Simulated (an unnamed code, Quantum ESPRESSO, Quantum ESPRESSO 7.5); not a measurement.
## Mg(0001), 4 layers, one monolayer of Li on fcc sites against a metal electrode

Wanted: the capacitance of Mg(0001), 4 layers, one monolayer of Li on fcc sites by the effective screening medium.

Main program and level: Quantum ESPRESSO 7.5; plane-wave DFT, PBE, GBRV ultrasoft pseudopotentials (geometry by the unnamed code with PAW datasets; geometry under PBE).

## Step 1: Starting point

The cell holds 5 atoms: 4 Mg and 1 Li. Its edges and angles: a = 3.210 Å, b = 3.210 Å, c = 25.820 Å, α = 90.0°, β = 90.0°, γ = 60.0°. It derives from Mg. Vacuum lies along c.

As a file:

```cif
data_structure
_symmetry_space_group_name_H-M 'P 1'
_symmetry_Int_Tables_number 1
_cell_length_a 3.2100
_cell_length_b 3.2100
_cell_length_c 25.8196
_cell_angle_alpha 90.000
_cell_angle_beta 90.000
_cell_angle_gamma 60.000
_cell_volume 230.40
loop_
_atom_site_label
_atom_site_type_symbol
_atom_site_fract_x
_atom_site_fract_y
_atom_site_fract_z
_atom_site_occupancy
Mg1 Mg 0.66667 0.66667 0.30210 1
Mg2 Mg 0.00000 0.00000 0.40305 1
Mg3 Mg 0.66667 0.66667 0.50400 1
Mg4 Mg 0.00000 0.00000 0.60495 1
Li5 Li 0.33333 0.33333 0.68046 1
```

## Step 2: Relaxation with the unnamed code

A relaxation in the unnamed code fixes the structure of this slab for the runs on it.

input.yaml reads:

```yaml
crystal:
  lattice:
    - [3.21, 0.0, 0.0]
    - [1.605, 2.7799415461, 0.0]
    - [0.0, 0.0, 25.81956]
  atoms:
    - { symbol: Mg, position: [0.6666666667, 0.6666666667, 0.3020965501] }
    - { symbol: Mg, position: [0.0, 0.0, 0.4030479218] }
    - { symbol: Mg, position: [0.6666666667, 0.6666666667, 0.5039992936] }
    - { symbol: Mg, position: [0.0, 0.0, 0.6049506653] }
    - { symbol: Li, position: [0.3333333333, 0.3333333333, 0.6804638781] }
kpoints:
  mp_grid: { grid: [12, 12, 1] }
hamiltonian:
  xc: pbe
scf:
  occupations: { method: fermi_dirac, width: 0.1 }
  convergence: { dr2_threshold: 1.0e-08 }
efield:
  axis: 3
  dipole_correction: true
  ramp_position: 0.97
  ramp_width: 0.04
relax:
  f_tol: 0.01
  constraints: [{ sites: [0, 1] }]
output:
  write_potential: true
  write_density: true
  volumetric_format: npy
```

Started as:

```console
dft run input.yaml --threads 4 --pin off --max-ram 8192MiB --backend cpu --events-out ev --progress --plain --runs-dir out
```

Numbers of over 12 decimals in the logs are rounded to 6 here.

The log of the run:

```text
Engine: dft, aarch64-unknown-linux-gnu
Pseudopotentials: kind: paw
Pseudopotential: Mg, paw, valence charge 10, recommended cutoff 420 eV (normal), Mg.paw
Pseudopotential: Li, paw, valence charge 3, recommended cutoff 420 eV (normal), Li.paw
Functional definition: PBE
  parameter kappa = 0.804
  parameter beta = 0.066725
  exchange = pbe_x(kappa = kappa, mu = beta*pi^2/3)
  correlation = pbe_c(beta = beta)
Crystal: 5 atoms, lattice volume = 230.404 Å³
Basis set: ecut = 420 eV, 4575 PW (Γ), exchange–correlation on 48×48×360 points (8 copies of the dense FFT grid, shifted against one another)
Bands: 27, of which v1, the nominal top of the filled ones, is band 22 counted from 1 (21 counted from 0)
Symmetry: 6 space group operations
Space group: P3m1 (ITA 156), of the structure as read, at distance tolerance 6.1e-5 Å
k-points: 19 of 144 (time reversal used)
Non-local potential: Mg, projectors of the file, l = 0: 3, l = 1: 2, l = 2: 1
Non-local potential: Li, projectors of the file, l = 0: 3, l = 1: 2, l = 2: 1
PAW form: soft (Blöchl's): semilocal exchange-correlation on the pseudo side does not see the compensation charge
PAW one-centre angular grid: Mg, 110 points (default); XC on 64 Gauss nodes
PAW one-centre angular grid: Li, 110 points (default); XC on 64 Gauss nodes
Initial density: superposition of atomic densities (neutral atoms: chi_scale 0, normalization atom), corrected by the library's trained network
Initial wavefunctions: pseudopotential atomic-orbital guess
Functional: x = pbe(κ = 0.804, μ = 0.219515), c = pbe(β = 0.066725)
SCF iter   1: F=—  HF=-7899.218509 eV  |F-HF|=—  |Δ(HF+E_count)|=         —  Δρ=1.74e-3  dr2=5.46e-1  ethr=1.77e-3  p=0.016 e·Å  D=1.27e-2 V/Å  ΔV_dip=-0.33 eV  dr2_dipole=3.70e-1  V_vac-E_F(+/−)=3.33/3.65 eV  ⟨swp⟩=9.9  Hψ=2857  notcnv=0
efield: sawtooth ramp at fractional position 0.9700 (set: `efield.ramp_position`, or a place that a band, a saddle search or an elastic batch's reference lends), width 0.0400; the density the first Hamiltonian is built on has a dipole p = 0.016 e·Å; the dipole correction subtracts the counter field D = 1.27e-2 V/Å, which shifts the + side's vacuum level by -0.33 eV against the − side's; the planar-averaged density in the ramp window peaks in size at 5.0e-5 e/Å³
preconditioner: auto → LDOS  [metal: Δε(μ)=0.034 eV  Ē_g=4.734 eV  σ=0.100 eV  W_gap=0.09  n_scr=16 (ndim 8)  ℏωp=7.3 eV  f_vac=0.473  D(μ)=2.57/eV (n_scr^D=10)  β→1.0]
SCF iter   2: F=—  HF=-7899.206839 eV  |F-HF|=—  |Δ(HF+E_count)|=   1.17e-2  Δρ=3.71e-4  dr2=2.02e-3  ethr=1.27e-3  p=0.023 e·Å  D=1.81e-2 V/Å  ΔV_dip=-0.47 eV  dr2_dipole=7.77e-4  V_vac-E_F(+/−)=3.28/3.74 eV  ⟨swp⟩=1.4  Hψ=686  notcnv=0
SCF iter   3: F=—  HF=-7899.206623 eV  |F-HF|=—  |Δ(HF+E_count)|=   2.16e-4  Δρ=1.26e-4  dr2=4.76e-4  ethr=4.69e-6  p=0.024 e·Å  D=1.91e-2 V/Å  ΔV_dip=-0.49 eV  dr2_dipole=2.57e-4  V_vac-E_F(+/−)=3.25/3.74 eV  ⟨swp⟩=2.1  Hψ=620  notcnv=0
SCF iter   4: F=—  HF=-7899.206627 eV  |F-HF|=—  |Δ(HF+E_count)|=   4.06e-6  Δρ=3.17e-5  dr2=1.23e-5  ethr=1.11e-6  p=0.024 e·Å  D=1.92e-2 V/Å  ΔV_dip=-0.50 eV  dr2_dipole=2.28e-7  V_vac-E_F(+/−)=3.24/3.74 eV  ⟨swp⟩=1.6  Hψ=539  notcnv=0
SCF iter   5: F=—  HF=-7899.206639 eV  |F-HF|=—  |Δ(HF+E_count)|=   1.16e-5  Δρ=8.45e-6  dr2=7.86e-7  ethr=2.86e-8  p=0.025 e·Å  D=1.93e-2 V/Å  ΔV_dip=-0.50 eV  dr2_dipole=2.76e-8  V_vac-E_F(+/−)=3.24/3.73 eV  ⟨swp⟩=2.0  Hψ=582  notcnv=0
SCF iter   6: F=—  HF=-7899.206616 eV  |F-HF|=—  |Δ(HF+E_count)|=   2.23e-5  Δρ=2.73e-6  dr2=8.09e-8  ethr=1.83e-9  p=0.025 e·Å  D=1.93e-2 V/Å  ΔV_dip=-0.50 eV  dr2_dipole=4.75e-10  V_vac-E_F(+/−)=3.23/3.73 eV  ⟨swp⟩=2.0  Hψ=685  notcnv=0
SCF iter   7: F=-7899.206616 eV  HF=-7899.206616 eV  |F-HF|=1.86e-9  |Δ(HF+E_count)|=   3.13e-8  Δρ=1.02e-6  dr2=4.84e-9  ethr=2.33e-11  p=0.025 e·Å  D=1.93e-2 V/Å  ΔV_dip=-0.50 eV  dr2_dipole=1.82e-9  V_vac-E_F(+/−)=3.23/3.73 eV  ⟨swp⟩=9.1  Hψ=2986  notcnv=0
SCF 1 converged in 7 iterations: F = -7899.206616 eV  dr2 = 4.84e-9
  greatest PAW one-centre occupation: 1.000 electrons in one spin orbital (limit 2), on the Mg atom at site 3 (counted from 0), in its partial waves of l = 0
relax step   1: F+E_penalty+E_count = -7899.20661634 eV  Δ(F+E_penalty+E_count) = +0.000e0 eV  max|allowed force component| = 7.867e-1 eV/Å  Δτ_max = 0.0000 Å  (7 SCF iters, accepted)
Initial density: handed on by an earlier stage of this run
Initial wavefunctions: those handed on with the density
iter 1 solved again at ethr=7.46e-4 eV; its pass at ethr=3.10e-3 eV (dr2=3.21e-1 eV) is discarded
SCF iter   1: F=—  HF=-7899.378660 eV  |F-HF|=—  |Δ(HF+E_count)|=         —  Δρ=2.80e-3  dr2=2.97e-1  ethr=7.46e-4  p=0.025 e·Å  D=1.93e-2 V/Å  ΔV_dip=-0.50 eV  dr2_dipole=5.47e-2  V_vac-E_F(+/−)=3.20/3.70 eV  ⟨swp⟩=1.0  Hψ=2192  notcnv=0
efield: sawtooth ramp at fractional position 0.9700 (set: `efield.ramp_position`, or a place that a band, a saddle search or an elastic batch's reference lends), width 0.0400; the density the first Hamiltonian is built on has a dipole p = 0.025 e·Å; the dipole correction subtracts the counter field D = 1.93e-2 V/Å, which shifts the + side's vacuum level by -0.50 eV against the − side's; the planar-averaged density in the ramp window peaks in size at 2.7e-6 e/Å³
preconditioner: auto → LDOS  [metal: Δε(μ)=0.054 eV  Ē_g=4.668 eV  σ=0.100 eV  W_gap=0.13  n_scr=16 (ndim 8)  ℏωp=7.3 eV  f_vac=0.463  D(μ)=2.63/eV (n_scr^D=10)  β→1.0]
SCF iter   2: F=—  HF=-7899.347253 eV  |F-HF|=—  |Δ(HF+E_count)|=   3.14e-2  Δρ=1.07e-3  dr2=7.85e-3  ethr=6.91e-4  p=0.020 e·Å  D=1.54e-2 V/Å  ΔV_dip=-0.40 eV  dr2_dipole=4.57e-4  V_vac-E_F(+/−)=3.35/3.75 eV  ⟨swp⟩=2.3  Hψ=650  notcnv=0
SCF iter   3: F=—  HF=-7899.349715 eV  |F-HF|=—  |Δ(HF+E_count)|=   2.46e-3  Δρ=2.55e-4  dr2=7.21e-4  ethr=1.83e-5  p=0.019 e·Å  D=1.51e-2 V/Å  ΔV_dip=-0.39 eV  dr2_dipole=2.47e-4  V_vac-E_F(+/−)=3.36/3.75 eV  ⟨swp⟩=2.4  Hψ=683  notcnv=0
SCF iter   4: F=—  HF=-7899.349649 eV  |F-HF|=—  |Δ(HF+E_count)|=   6.58e-5  Δρ=8.45e-5  dr2=9.35e-5  ethr=1.68e-6  p=0.019 e·Å  D=1.46e-2 V/Å  ΔV_dip=-0.38 eV  dr2_dipole=3.04e-5  V_vac-E_F(+/−)=3.37/3.75 eV  ⟨swp⟩=2.0  Hψ=623  notcnv=0
SCF iter   5: F=—  HF=-7899.349671 eV  |F-HF|=—  |Δ(HF+E_count)|=   2.14e-5  Δρ=3.46e-5  dr2=6.10e-6  ethr=2.17e-7  p=0.018 e·Å  D=1.43e-2 V/Å  ΔV_dip=-0.37 eV  dr2_dipole=2.03e-6  V_vac-E_F(+/−)=3.38/3.75 eV  ⟨swp⟩=1.9  Hψ=551  notcnv=0
[...]
SCF iter   4: F=—  HF=-7899.366358 eV  |F-HF|=—  |Δ(HF+E_count)|=   5.38e-6  Δρ=3.90e-5  dr2=1.66e-5  ethr=3.83e-7  p=0.014 e·Å  D=1.10e-2 V/Å  ΔV_dip=-0.28 eV  dr2_dipole=6.99e-9  V_vac-E_F(+/−)=3.47/3.75 eV  ⟨swp⟩=2.0  Hψ=609  notcnv=0
SCF iter   5: F=—  HF=-7899.366377 eV  |F-HF|=—  |Δ(HF+E_count)|=   1.86e-5  Δρ=1.23e-5  dr2=2.05e-6  ethr=3.87e-8  p=0.014 e·Å  D=1.13e-2 V/Å  ΔV_dip=-0.29 eV  dr2_dipole=4.68e-9  V_vac-E_F(+/−)=3.46/3.75 eV  ⟨swp⟩=2.0  Hψ=590  notcnv=0
SCF iter   6: F=—  HF=-7899.366353 eV  |F-HF|=—  |Δ(HF+E_count)|=   2.34e-5  Δρ=4.13e-6  dr2=1.19e-7  ethr=4.76e-9  p=0.015 e·Å  D=1.14e-2 V/Å  ΔV_dip=-0.29 eV  dr2_dipole=1.15e-8  V_vac-E_F(+/−)=3.46/3.75 eV  ⟨swp⟩=2.1  Hψ=594  notcnv=0
SCF iter   7: F=—  HF=-7899.366354 eV  |F-HF|=—  |Δ(HF+E_count)|=   7.08e-8  Δρ=1.49e-6  dr2=1.29e-8  ethr=2.33e-11  p=0.015 e·Å  D=1.15e-2 V/Å  ΔV_dip=-0.30 eV  dr2_dipole=1.27e-9  V_vac-E_F(+/−)=3.46/3.75 eV  ⟨swp⟩=9.4  Hψ=3172  notcnv=0
SCF iter   8: F=-7899.366354 eV  HF=-7899.366354 eV  |F-HF|=9.64e-11  |Δ(HF+E_count)|=   1.99e-9  Δρ=3.81e-7  dr2=5.18e-10  ethr=2.33e-11  p=0.015 e·Å  D=1.15e-2 V/Å  ΔV_dip=-0.30 eV  dr2_dipole=2.50e-11  V_vac-E_F(+/−)=3.46/3.75 eV  ⟨swp⟩=7.9  Hψ=2679  notcnv=0
SCF 3 converged in 8 iterations: F = -7899.366354 eV  dr2 = 5.18e-10
relax step   3: F+E_penalty+E_count = -7899.36635356 eV  Δ(F+E_penalty+E_count) = -1.671e-2 eV  max|allowed force component| = 3.523e-2 eV/Å  Δτ_max = 0.1849 Å  (8 SCF iters, accepted)
SCF iter   1: F=—  HF=-7899.368168 eV  |F-HF|=—  |Δ(HF+E_count)|=         —  Δρ=6.36e-4  dr2=1.44e-2  ethr=3.37e-4  p=0.015 e·Å  D=1.15e-2 V/Å  ΔV_dip=-0.30 eV  dr2_dipole=2.25e-4  V_vac-E_F(+/−)=3.45/3.75 eV  ⟨swp⟩=3.1  Hψ=1113  notcnv=0
efield: sawtooth ramp at fractional position 0.9700 (set: `efield.ramp_position`, or a place that a band, a saddle search or an elastic batch's reference lends), width 0.0400; the density the first Hamiltonian is built on has a dipole p = 0.015 e·Å; the dipole correction subtracts the counter field D = 1.15e-2 V/Å, which shifts the + side's vacuum level by -0.30 eV against the − side's; the planar-averaged density in the ramp window peaks in size at 3.4e-6 e/Å³
preconditioner: auto → LDOS  [metal: Δε(μ)=0.065 eV  Ē_g=4.633 eV  σ=0.100 eV  W_gap=0.16  n_scr=16 (ndim 8)  ℏωp=7.3 eV  f_vac=0.450  D(μ)=2.74/eV (n_scr^D=12)  β→1.0]
SCF iter   2: F=—  HF=-7899.367343 eV  |F-HF|=—  |Δ(HF+E_count)|=   8.25e-4  Δρ=2.56e-4  dr2=4.86e-3  ethr=3.34e-5  p=0.014 e·Å  D=1.07e-2 V/Å  ΔV_dip=-0.28 eV  dr2_dipole=3.01e-3  V_vac-E_F(+/−)=3.48/3.76 eV  ⟨swp⟩=1.5  Hψ=679  notcnv=0
SCF iter   3: F=—  HF=-7899.367333 eV  |F-HF|=—  |Δ(HF+E_count)|=   9.53e-6  Δρ=8.36e-5  dr2=4.41e-4  ethr=1.13e-5  p=0.014 e·Å  D=1.06e-2 V/Å  ΔV_dip=-0.27 eV  dr2_dipole=2.89e-4  V_vac-E_F(+/−)=3.48/3.75 eV  ⟨swp⟩=1.3  Hψ=518  notcnv=0
SCF iter   4: F=—  HF=-7899.367325 eV  |F-HF|=—  |Δ(HF+E_count)|=   8.06e-6  Δρ=1.63e-5  dr2=9.15e-6  ethr=1.03e-6  p=0.013 e·Å  D=1.06e-2 V/Å  ΔV_dip=-0.27 eV  dr2_dipole=6.87e-6  V_vac-E_F(+/−)=3.48/3.75 eV  ⟨swp⟩=1.3  Hψ=522  notcnv=0
SCF iter   5: F=—  HF=-7899.367323 eV  |F-HF|=—  |Δ(HF+E_count)|=   2.47e-6  Δρ=5.79e-6  dr2=8.45e-7  ethr=2.13e-8  p=0.014 e·Å  D=1.07e-2 V/Å  ΔV_dip=-0.28 eV  dr2_dipole=7.10e-7  V_vac-E_F(+/−)=3.47/3.75 eV  ⟨swp⟩=2.0  Hψ=614  notcnv=0
SCF iter   6: F=—  HF=-7899.367323 eV  |F-HF|=—  |Δ(HF+E_count)|=   1.20e-7  Δρ=2.30e-6  dr2=1.02e-7  ethr=1.97e-9  p=0.014 e·Å  D=1.08e-2 V/Å  ΔV_dip=-0.28 eV  dr2_dipole=2.97e-8  V_vac-E_F(+/−)=3.47/3.75 eV  ⟨swp⟩=1.7  Hψ=546  notcnv=0
SCF iter   7: F=—  HF=-7899.367323 eV  |F-HF|=—  |Δ(HF+E_count)|=   1.01e-8  Δρ=6.81e-7  dr2=2.62e-8  ethr=2.37e-10  p=0.014 e·Å  D=1.08e-2 V/Å  ΔV_dip=-0.28 eV  dr2_dipole=9.92e-9  V_vac-E_F(+/−)=3.47/3.75 eV  ⟨swp⟩=1.8  Hψ=537  notcnv=0
SCF iter   8: F=-7899.367323 eV  HF=-7899.367323 eV  |F-HF|=1.56e-10  |Δ(HF+E_count)|=  9.61e-10  Δρ=2.63e-7  dr2=2.69e-10  ethr=2.33e-11  p=0.014 e·Å  D=1.08e-2 V/Å  ΔV_dip=-0.28 eV  dr2_dipole=3.22e-11  V_vac-E_F(+/−)=3.47/3.75 eV  ⟨swp⟩=8.1  Hψ=2608  notcnv=0
SCF 4 converged in 8 iterations: F = -7899.367323 eV  dr2 = 2.69e-10
relax step   4: F+E_penalty+E_count = -7899.36732300 eV  Δ(F+E_penalty+E_count) = -9.694e-4 eV  max|allowed force component| = 1.778e-3 eV/Å  Δτ_max = 0.0611 Å  (8 SCF iters, accepted)
NSCF: frozen V_eff on 19 k-points
the band table was solved once a step of the walk had ended and its energy, with any forces and stress, was formed, with the checks that follow a solve (2554 applications of the Hamiltonian). They found nothing against the state; the energy, forces and stress were not computed again (output.eigenvalues in the input reference)
WARN: The input density's exchange-correlation potential varies sharply where the density is thin. Do not read a vacuum level from v_tot or v_xc, or from such a field of the output density. On a cell that repeats whose density bears no net charge and no dipole along the vacuum's axis use v_es (v_loc + v_h of the components); under efield.dipole_correction with no amplitude use v_es + v_field, which holds any external [...]
SCF converged after 8 iterations
Free energy (F): -7899.367323 eV
Harris-Foulkes:  -7899.367323 eV  (|F-HF|=1.56e-10)
Internal energy: -7899.278919 eV  (E = F + TS)
E sigma→0 (E₀):  -7899.323121 eV
Entropy (-TS):   -0.088404 eV (-17.681 meV/atom)
Fermi energy:    0.564684 eV
Dipole field:    D = 0.010798 V/Å  (p = 0.013749 e·Å, saw-weighted, corrected)
Work function:   Φ+ = 3.4713 eV   Φ− = 3.7501 eV
Levels:          The Fermi level and band energies are counted from a zero that moves with the ramp; work functions are not
--- Per-component energies (eV) ---
  E_band       = -1726.132496
  E_kinetic    = 319.120069
  E_local      = -32449.895386  (includes V_loc(G=0)·N_el)
  E_nonlocal   = 349.710594
  E_hartree    = 15169.587556
  E_xc         = -122.511286
  E_vxc        = -157.961680  (∫ρ·V_xc dr)
  E_paw        = -1191.455771  (= ΣΔE_a)
  E_vpaw       = -126.519552  (= ΣTr[D̂ρ^β])
  E_aug_tail   = 0.000004  (compensation charges beyond the density's cutoff)
  E_efield     = 0.000074  (sawtooth field / dipole correction)
  E_vefield    = 0.238926  (∫n·V_field dr)
  E_ewald      = 10026.165226
  E_smearing   = -0.088404  (= −TS)
  E_closure    = 0.000000  (closes the sum)
  Σ components = -7899.367323   (vs F -7899.367323, Δ=0.00e0)
--- Forces (eV/Å), atoms counted from 1 ---
  atom   1  Mg    -0.00000000     0.00000000    -0.01750707
  atom   2  Mg     0.00000000    -0.00000000     0.01547246
  atom   3  Mg    -0.00000000     0.00000000    -0.00059688
  atom   4  Mg     0.00000000    -0.00000000     0.00085394
  atom   5  Li     0.00000000    -0.00000000     0.00177848
  max |Σ_I F_I| component: 9.44e-7 eV/Å
--- Band table (eV; the first three rows and the last of 19) ---
  k-point 0: bands = [... 18 lower, -5.2961, -4.1264, -2.6001, -1.0875, 0.0776, 1.7295, 3.3341, 3.8026, ... 1 higher]
  k-point 1: bands = [... 18 lower, -5.1620, -3.9949, -2.4745, -0.9693, 0.2002, 1.8561, 3.4560, 3.9348, ... 1 higher]
  k-point 2: bands = [... 18 lower, -4.7608, -3.6019, -2.0999, -0.6157, 0.5666, 2.2312, 3.8142, 4.3287, ... 1 higher]
  k-point 18: bands = [... 18 lower, 0.2223, 0.2229, 0.7290, 0.8479, 0.9162, 1.7631, 1.9245, 2.4420, ... 1 higher]
--- Relaxed structure (4 steps of the walk, 4 accepted, 0 SCFs on fresh bases) ---
  F+E_penalty+E_count = -7899.36732300 eV   max|allowed force component| = 1.778e-3 eV/Å
  atoms:
    - { symbol: Mg, position: [0.666667, 0.666667, 0.302097] }
    - { symbol: Mg, position: [-1.850371707762447e-17, -1.850371707762447e-17, 0.4030479218] }
    - { symbol: Mg, position: [0.666667, 0.666667, 0.503095] }
    - { symbol: Mg, position: [-1.850371707762447e-17, -1.850371707762447e-17, 0.603853] }
    - { symbol: Li, position: [0.333333, 0.333333, 0.697533] }
```

Elapsed: 7.7 s, on 4 threads of Arm Neoverse V2, shared host; peak memory 0.5 GiB.

Step by step:

```tsv
step	energy less that of the first step (eV)	largest force component (eV/Å)
1	0.0000	0.7867
2	-0.1430	0.1812
3	-0.1597	0.0352
4	-0.1607	0.0018
```

Forces are held to the 6 operations that the run works with; a distortion that breaks them can't arise in this run.

The atoms that moved most (Å):

```tsv
atom	dx	dy	dz	length
Li5	0.000	0.000	0.441	0.441
Mg4	0.000	0.000	-0.028	0.028
Mg3	0.000	0.000	-0.023	0.023
```

The relaxation lowers the energy by 32 meV an atom. Held were the atoms numbered 1 and 2; the forces quoted are those on the free ones.

Numbers from this step:

```
free energy                     : -7899.3673 eV
energy at zero smearing         : -7899.3231 eV
smearing term TS                : 0.08840 eV
Fermi energy                    : 0.5647 eV
symmetry operations             : 6
work function of the upper face : 3.471 eV
work function of the lower face : 3.750 eV
dipole along the normal         : 0.01375 e·Å
```

(Continued in part 2 of 6.)

[Logs are printed without paths, hosts, clocks, repeated set-up lines and the standing remarks that a program may print on its own settings, such as how far it seeks lower states.]

[Hosts, paths, dates, database ids (printed as entryN), source tags and the programs' standing remarks are cut or masked in the printed files.]

[Maps of the electrostatic potential energy from the unnamed code leave out the sawtooth potential of an applied field or a dipole correction, so their vacuum need not be flat; planar profiles and work functions include it.]
